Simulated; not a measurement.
# Scatterers in a linear Ru chain, part 2 of 4

Aim: how strongly do single defects scatter electrons in this chain?

DFT LDA, plane waves, PAW; relaxation of a chain's period (the session's first sound run).

So far. Step 2 (The relaxed wire): The cell's length comes to 2.138 Å with no moment. That is -21 % against the start, more than a small adjustment.

## 3. The perfect wire

This step: DFT LDA, plane waves, PAW; channels and complex bands of a perfect chain.

At the relaxed period the Bloch states of the perfect chain are found at each energy: those that move forward count the open channels, and those that decay describe how a disturbance dies away inside the wire itself. An energy step of 0.035 eV is under the 0.039 eV that the program asks for its thermal average at 300 K.

Input file input.yaml:

```yaml
crystal:
  lattice:
    - [7.5, 0.0, 0.0]
    - [0.0, 7.5, 0.0]
    - [0.0, 0.0, 2.1384728222]
  atoms:
    - { symbol: Ru, position: [0.5, 0.5, 0.0] }
kpoints:
  mp_grid: { grid: [1, 1, 38] }
scf:
  occupations: { method: fermi_dirac, width: 0.05 }
hamiltonian:
  xc: lda
output:
  transmission:
    e_range: [-2, 2]
    de: 0.035
    kmesh: [1, 1]
    reduced_basis: true
    leads: [[0, 0]]
```

Command:

```bash
$ dft run input.yaml --threads 4 --pin off --max-ram 8192MiB --backend cpu --events-out ev --progress --plain --runs-dir out
```

Numbers of over 12 decimals in the logs are rounded to 6 here.

Output:

```text
[...]
Crystal: 1 atoms, lattice volume = 120.289 Å³
Basis set: ecut = 420 eV, 2351 PW (Γ)
Bands: 12, of which v1, the nominal top of the filled ones, is band 8 counted from 1 (7 counted from 0)
Symmetry: 16 space group operations
[...]
k-points: 20 of 38
[...]
SCF iter   1: F=—  HF=-5753.567383 eV  |F-HF|=—  |Δ(HF+E_count)|=         —  Δρ=1.35e-2  dr2=1.30e-1  ethr=1.77e-3  ⟨swp⟩=6.2  Hψ=1508  notcnv=0
[...]
SCF iter   8: F=-5753.538500 eV  HF=-5753.538500 eV  |F-HF|=1.21e-9  |Δ(HF+E_count)|=   2.72e-8  Δρ=1.06e-6  dr2=1.48e-9  ethr=6.25e-10  ⟨swp⟩=2.5  Hψ=597  notcnv=0
SCF 1 converged in 8 iterations: F = -5753.538500 eV  dr2 = 1.48e-9
[...]
transmission: 3 of 18 steps passed
transmission: 6 of 18 steps passed
[...]
transmission: 18 of 18 steps passed
SCF converged after 8 iterations
Free energy (F): -5753.538500 eV
[...]
Internal energy: -5753.513636 eV  (E = F + TS)
E sigma→0 (E₀):  -5753.526068 eV
Entropy (-TS):   -0.024863 eV (-24.863 meV/atom)
Fermi energy:    -2.131191 eV
[...]
--- Band table (eV; the first three rows and the last of 20) ---
  k-point 0: bands = [... 4 lower, -8.4071, -3.8072, -3.7994, -3.6059, 0.6153, 0.6153, 0.7562, 0.7562]
  k-point 1: bands = [... 4 lower, -8.3401, -3.7960, -3.7882, -3.5845, 0.2992, 0.2992, 1.0260, 1.0260]
  k-point 2: bands = [... 4 lower, -8.1407, -3.7623, -3.7547, -3.5202, -0.1287, -0.1287, 1.3218, 1.3218]
  k-point 19: bands = [... 4 lower, -6.8191, -6.8191, -1.8560, -1.8552, 0.0041, 4.6535, 8.8737, 8.8737]
--- Transmission ---
  basis      : 497 plane waves across, 3 finite elements along
  points     : 1, standing for a mesh of 1 x 1
  filling    : by the input's occupations and mesh, since the crystals that have channels conduct as metals do. If one of these is a semiconductor, that mesh has misplaced its level
  energies   : 115 from -2.000000 to 1.990000 eV about the Fermi level, 0.035000 eV apart; the leads are filled to 0.000000 eV, and channels, transmission and decay are at -0.005000 eV
  crystal 0  : Ru1, at the sites [0, 0], period 2.1385 Å: whole cells are its period
    offset         : up to 0.0000 Å between an atom of the period and one for which it stands
    filled         : 12.7 meV under the level at which it is neutral
    channels       : 6.000000e0 a spin
    conductance    : 8.2646e14 S/m² at 300 K; may be off by some 0.0 % by where its bands' edges are placed, 0.0 % from the distance to neutral
```

Run time: 6.5 s. Hardware: 4 threads of Arm Neoverse V2, shared host; peak memory 0.41 GiB.

Reading the cycles: dr2 is the Hartree energy of the density residual (eV), the measure of convergence; HF is the Harris–Foulkes estimate of the energy, which meets the free energy F at convergence.

This step gave:

- energy at zero smearing: -5753.5261 eV
- channels at the energy nearest the Fermi level, one spin: 6
- conductance of the lead as this run defines it: 6.000 G₀
- band gap: 0 eV

Open channels of the lead, one spin against energy, zero at the Fermi level:

energy (eV), open channels of the lead, one spin and a bar from the least value:
```
   -2.000       3.00 
   -1.790       3.00 
   -1.615       5.00 ####################
   -1.405       6.00 ##############################
   -1.195       6.00 ##############################
   -0.985       6.00 ##############################
   -0.810       6.00 ##############################
   -0.600       6.00 ##############################
   -0.390       6.00 ##############################
   -0.215       6.00 ##############################
   -0.005       6.00 ##############################
    0.205       6.00 ##############################
    0.415       4.00 ##########
    0.590       4.00 ##########
    0.800       4.00 ##########
    1.010       4.00 ##########
    1.185       4.00 ##########
    1.395       4.00 ##########
    1.605       4.00 ##########
    1.815       4.00 ##########
```

The slowest values at each energy, most degenerate partners merged, listed up to 1.5 1/Å. Im kz of the slowest decaying states against energy, zero at the Fermi level:

```tsv
energy (eV)	decay 1 (Å⁻¹)	decay 2 (Å⁻¹)	decay 3 (Å⁻¹)	decay 4 (Å⁻¹)
-2.0000	0.386	0.407	0.413	1.28
-1.7550	0.204	0.214	0.281	1.25
-1.5100	0.0993	1.23	1.31	1.44
-1.2650	1.20	1.29	1.41	-
-0.9850	1.17	1.26	1.39	-
-0.7400	1.14	1.23	1.36	-
-0.4950	1.11	1.21	1.34	-
-0.2500	1.08	1.18	1.31	1.50
-0.0050	1.05	1.15	1.29	1.47
0.2400	1.02	1.12	1.26	1.45
0.4850	0.272	0.273	0.992	1.09
0.7650	0.404	0.404	0.954	1.06
1.0100	0.483	0.483	0.920	1.03
1.2550	0.544	0.544	0.886	0.993
1.5000	0.595	0.595	0.850	0.959
1.7450	0.637	0.637	0.813	0.925
```

By hand: the program gives 8.2646 × 10^14 S/m² over the cell's cross-section of 56.25 Å² = 5.625 × 10^-19 m², so one cell conducts 4.649 × 10^-4 S. Divided by G0 = 2e²/h = 7.748 × 10^-5 S this is 6.00 G0, a resistance of 2.15 kΩ.

At the computed energy nearest the Fermi level there are 6 channels a spin, and the thermal average gives 6.00 G₀.

## 4. Relaxation of the scattering region, 14 atoms, defect CC set into the chain

This step: DFT LDA, plane waves, PAW; relaxation of a junction in a chain, ends held.

System of this step: linear Ru chain, CC set into the chain. The cell holds 14 atoms: 12 Ru and 2 C. Its edges and angles: a = 7.500 Å, b = 7.500 Å, c = 28.434 Å, α = 90.0°, β = 90.0°, γ = 90.0°. Regions: held atoms, 7 atoms (7 Ru); free atoms, 7 atoms (5 Ru and 2 C). Vacuum lies along a and b. The structure's axis is c.

7 atoms at the defect are free to relax, while 7 stay where the perfect chain has them, so that the ends still repeat as a lead.

Input file input.yaml:

```yaml
crystal:
  lattice:
    - [7.5, 0.0, 0.0]
    - [0.0, 7.5, 0.0]
    - [0.0, 0.0, 28.434073866]
  atoms:
    - { symbol: Ru, position: [0.5, 0.5, 0.0] }
    - { symbol: Ru, position: [0.5, 0.5, 0.075208105] }
    - { symbol: Ru, position: [0.5, 0.5, 0.150416211] }
    - { symbol: Ru, position: [0.5, 0.5, 0.225624316] }
    - { symbol: Ru, position: [0.5, 0.5, 0.300832421] }
    - { symbol: Ru, position: [0.5, 0.5, 0.376040527] }
    - { symbol: Ru, position: [0.5, 0.5, 0.451248632] }
    - { symbol: Ru, position: [0.5, 0.5, 0.623959473] }
    - { symbol: Ru, position: [0.5, 0.5, 0.699167579] }
    - { symbol: Ru, position: [0.5, 0.5, 0.774375684] }
    - { symbol: Ru, position: [0.5, 0.5, 0.849583789] }
    - { symbol: Ru, position: [0.5, 0.5, 0.924791895] }
    - { symbol: C, position: [0.5, 0.5, 0.525420205] }
    - { symbol: C, position: [0.5, 0.5, 0.570084927] }
kpoints:
  mp_grid: { grid: [1, 1, 3] }
scf:
  occupations: { method: fermi_dirac, width: 0.05 }
hamiltonian:
  xc: lda
relax:
  constraints: [{ sites: [0, 1, 2, 3, 9, 10, 11] }]
  f_tol: 0.03
  max_steps: 40
```

Output:

```text
[...]
Crystal: 14 atoms, lattice volume = 1599.417 Å³
Basis set: ecut = 420 eV, 31295 PW (Γ)
Bands: 120, of which v1, the nominal top of the filled ones, is band 100 counted from 1 (99 counted from 0)
Symmetry: 8 space group operations
[...]
k-points: 2 of 3 (time reversal used)
[...]
SCF iter   1: F=—  HF=-69522.201771 eV  |F-HF|=—  |Δ(HF+E_count)|=         —  Δρ=1.96e-2  dr2=2.74e1  ethr=1.77e-3  ⟨swp⟩=6.5  Hψ=943  notcnv=0
[...]
SCF iter  11: F=-69521.688770 eV  HF=-69521.688775 eV  |F-HF|=5.43e-6  |Δ(HF+E_count)|=   8.54e-7  Δρ=1.14e-5  dr2=6.07e-6  ethr=1.12e-8  ⟨swp⟩=4.0  Hψ=730  notcnv=0
smearing: bands 99 to 100 share 1.755 electrons (they would hold 2.000 with every lower band full and every higher one empty; bands counted from 0; each is filled to between 0.4282 and 0.4465 of a full level; at each k-point the levels lie within 1.7e-3 eV, against a smearing width of 0.0500 eV). The entropy term TS of this state is 0.3854 eV
SCF 1 converged in 11 iterations: F = -69521.688770 eV  dr2 = 6.07e-6
[...]
relax step   1: F+E_penalty+E_count = -69521.68876993 eV  Δ(F+E_penalty+E_count) = +0.000e0 eV  max|allowed force component| = 1.460e1 eV/Å  Δτ_max = 0.0000 Å  (11 SCF iters, dr2 threshold 2.25e-5 eV, accepted)
[...]
SCF iter   1: F=—  HF=-69523.922876 eV  |F-HF|=—  |Δ(HF+E_count)|=         —  Δρ=1.72e-2  dr2=1.75e1  ethr=3.10e-3  ⟨swp⟩=3.0  Hψ=511  notcnv=0
[...]
SCF iter   9: F=-69523.514710 eV  HF=-69523.514757 eV  |F-HF|=4.64e-5  |Δ(HF+E_count)|=   5.48e-6  Δρ=4.06e-5  dr2=5.35e-5  ethr=5.00e-8  ⟨swp⟩=3.0  Hψ=792  notcnv=0
SCF 2 converged in 9 iterations: F = -69523.514710 eV  dr2 = 5.35e-5
relax step   2: F+E_penalty+E_count = -69523.51471024 eV  Δ(F+E_penalty+E_count) = -1.826e0 eV  max|allowed force component| = 6.759e0 eV/Å  Δτ_max = 0.1954 Å  (9 SCF iters, dr2 threshold 1.00e-4 eV, accepted)
SCF iter   1: F=—  HF=-69524.424496 eV  |F-HF|=—  |Δ(HF+E_count)|=         —  Δρ=1.14e-2  dr2=7.97e0  ethr=3.10e-3  ⟨swp⟩=4.0  Hψ=479  notcnv=0  defer=5
[...]
SCF iter   9: F=-69524.190083 eV  HF=-69524.190123 eV  |F-HF|=3.98e-5  |Δ(HF+E_count)|=   1.18e-6  Δρ=3.59e-5  dr2=4.50e-5  ethr=5.00e-8  ⟨swp⟩=3.0  Hψ=786  notcnv=0
SCF 3 converged in 9 iterations: F = -69524.190083 eV  dr2 = 4.50e-5
[...]
relax step   3: F+E_penalty+E_count = -69524.19008282 eV  Δ(F+E_penalty+E_count) = -6.754e-1 eV  max|allowed force component| = 1.512e0 eV/Å  Δτ_max = 0.1170 Å  (9 SCF iters, dr2 threshold 1.00e-4 eV, accepted)
[...]
relax step   4: F+E_penalty+E_count = -69524.20421210 eV  Δ(F+E_penalty+E_count) = -1.413e-2 eV  max|allowed force component| = 1.428e0 eV/Å  Δτ_max = 0.0278 Å  (7 SCF iters, dr2 threshold 1.00e-4 eV, accepted)
[...]
relax step   5: F+E_penalty+E_count = -69524.22801411 eV  Δ(F+E_penalty+E_count) = -2.380e-2 eV  max|allowed force component| = 3.223e-1 eV/Å  Δτ_max = 0.0333 Å  (7 SCF iters, dr2 threshold 1.00e-4 eV, accepted)
[...]
relax step   6: F+E_penalty+E_count = -69524.22994168 eV  Δ(F+E_penalty+E_count) = -1.928e-3 eV  max|allowed force component| = 1.376e-2 eV/Å  Δτ_max = 0.0075 Å  (7 SCF iters, dr2 threshold 6.49e-6 eV, accepted)
[...]
SCF iter   4: F=-69524.229943 eV  HF=-69524.229943 eV  |F-HF|=3.60e-8  |Δ(HF+E_count)|=   6.03e-8  Δρ=1.17e-6  dr2=4.19e-8  ethr=5.00e-11  ⟨swp⟩=3.5  Hψ=1011  notcnv=0
SCF 7 converged in 4 iterations: F = -69524.229943 eV  dr2 = 4.19e-8
relax step   7: F+E_penalty+E_count = -69524.22994339 eV  Δ(F+E_penalty+E_count) = -1.715e-6 eV  max|allowed force component| = 1.386e-2 eV/Å  Δτ_max = 0.0000 Å  (4 SCF iters, accepted)
NSCF: frozen V_eff on 2 k-points
the band table was solved once a step of the walk had ended and its energy, with any forces and stress, was formed, with the checks that follow a solve (1040 applications of the Hamiltonian). They found nothing against the state; the energy, forces and stress were not computed again (output.eigenvalues in the input reference)
SCF converged after 4 iterations
Free energy (F): -69524.229943 eV
[...]
Internal energy: -69523.832373 eV  (E = F + TS)
E sigma→0 (E₀):  -69524.031158 eV
Entropy (-TS):   -0.397570 eV (-28.398 meV/atom)
Fermi energy:    -2.294070 eV
[...]
--- Forces (eV/Å), atoms counted from 1 ---
  atom   1  Ru    -0.00000000     0.00000000    -0.55141559
  atom   2  Ru    -0.00000000     0.00000000     0.53150490
  atom   3  Ru     0.00000000     0.00000000    -0.21905421
  atom   4  Ru     0.00000000     0.00000000    -0.34498679
  atom   5  Ru     0.00000000     0.00000000     0.00795112
  atom   6  Ru    -0.00000000     0.00000000    -0.00032870
  atom   7  Ru    -0.00000000     0.00000000     0.00375810
  atom   8  Ru    -0.00000000     0.00000000     0.01386471
  atom   9  Ru    -0.00000000     0.00000000    -0.01228641
  atom  10  Ru    -0.00000000     0.00000000     0.27048007
  atom  11  Ru     0.00000000     0.00000000     0.13573651
  atom  12  Ru    -0.00000000     0.00000000     0.16785131
  atom  13  C      0.00000000     0.00000000     0.00055299
  atom  14  C      0.00000000     0.00000000    -0.00364303
  max |Σ_I F_I| component: 1.50e-5 eV/Å
--- Band table (eV) ---
  k-point 0: bands = [... 96 lower, -2.4653, -2.4630, -2.2961, -2.2946, -2.2493, -2.2021, -2.1714, -2.1701, ... 16 higher]
  k-point 1: bands = [... 96 lower, -2.4637, -2.4615, -2.3188, -2.2977, -2.2960, -2.2221, -2.2221, -2.1705, ... 16 higher]
--- Relaxed structure (7 steps of the walk, 7 accepted, 0 SCFs on fresh bases) ---
  F+E_penalty+E_count = -69524.22994339 eV   max|allowed force component| = 1.386e-2 eV/Å
  atoms:
    - { symbol: Ru, position: [0.5, 0.5, 0.0] }
    - { symbol: Ru, position: [0.5, 0.5, 0.075208105] }
    - { symbol: Ru, position: [0.5, 0.5, 0.150416211] }
    - { symbol: Ru, position: [0.5, 0.5, 0.225624316] }
    - { symbol: Ru, position: [0.5, 0.5, 0.300161] }
    - { symbol: Ru, position: [0.5, 0.5, 0.376541] }
    - { symbol: Ru, position: [0.5, 0.5, 0.448091] }
    - { symbol: Ru, position: [0.5, 0.5, 0.626653] }
    - { symbol: Ru, position: [0.5, 0.5, 0.698239] }
    - { symbol: Ru, position: [0.5, 0.5, 0.774375684] }
    - { symbol: Ru, position: [0.5, 0.5, 0.849584] }
    - { symbol: Ru, position: [0.5, 0.5, 0.924791895] }
    - { symbol: C, position: [0.5, 0.5, 0.515275] }
    - { symbol: C, position: [0.5, 0.5, 0.559445] }
```

Run time: 46 s. Hardware: 4 threads; peak memory 1.9 GiB; 3 min of CPU time.

The steps of the relaxation:

```tsv
step	energy less that of the first step (eV)	largest force component (eV/Å)
1	0.0000	14.6042
2	-1.8259	6.7592
3	-2.5013	1.5122
4	-2.5154	1.4285
5	-2.5392	0.3223
6	-2.5412	0.0138
7	-2.5412	0.0139
```

Forces are held to the 8 operations that the run works with; a distortion that breaks them can't arise in this run.

The atoms that moved most (Å):

```tsv
atom	dx	dy	dz	length
C14	0.000	0.000	-0.303	0.303
C13	0.000	0.000	-0.288	0.288
Ru7	0.000	0.000	-0.090	0.090
Ru8	0.000	0.000	0.077	0.077
Ru9	0.000	0.000	-0.026	0.026
Ru5	0.000	0.000	-0.019	0.019
Ru6	0.000	0.000	0.014	0.014
```

Numbers from this step:

```yaml
energy_at_zero_smearing: -69524.0312 eV
```

The largest force component on a free atom ends at 0.014 eV/Å, under the limit of 0.03. The first C ends nearest to C at 1.26 Å and Ru at 1.91 Å.

(Continued in part 3 of 4.)

[Logs are printed without paths, hosts, clocks, repeated set-up lines and the standing remarks that a program may print on its own settings, such as how far it seeks lower states.]

[Hosts, paths, dates, database ids (printed as entryN), source tags and the programs' standing remarks are cut or masked in the printed files.]
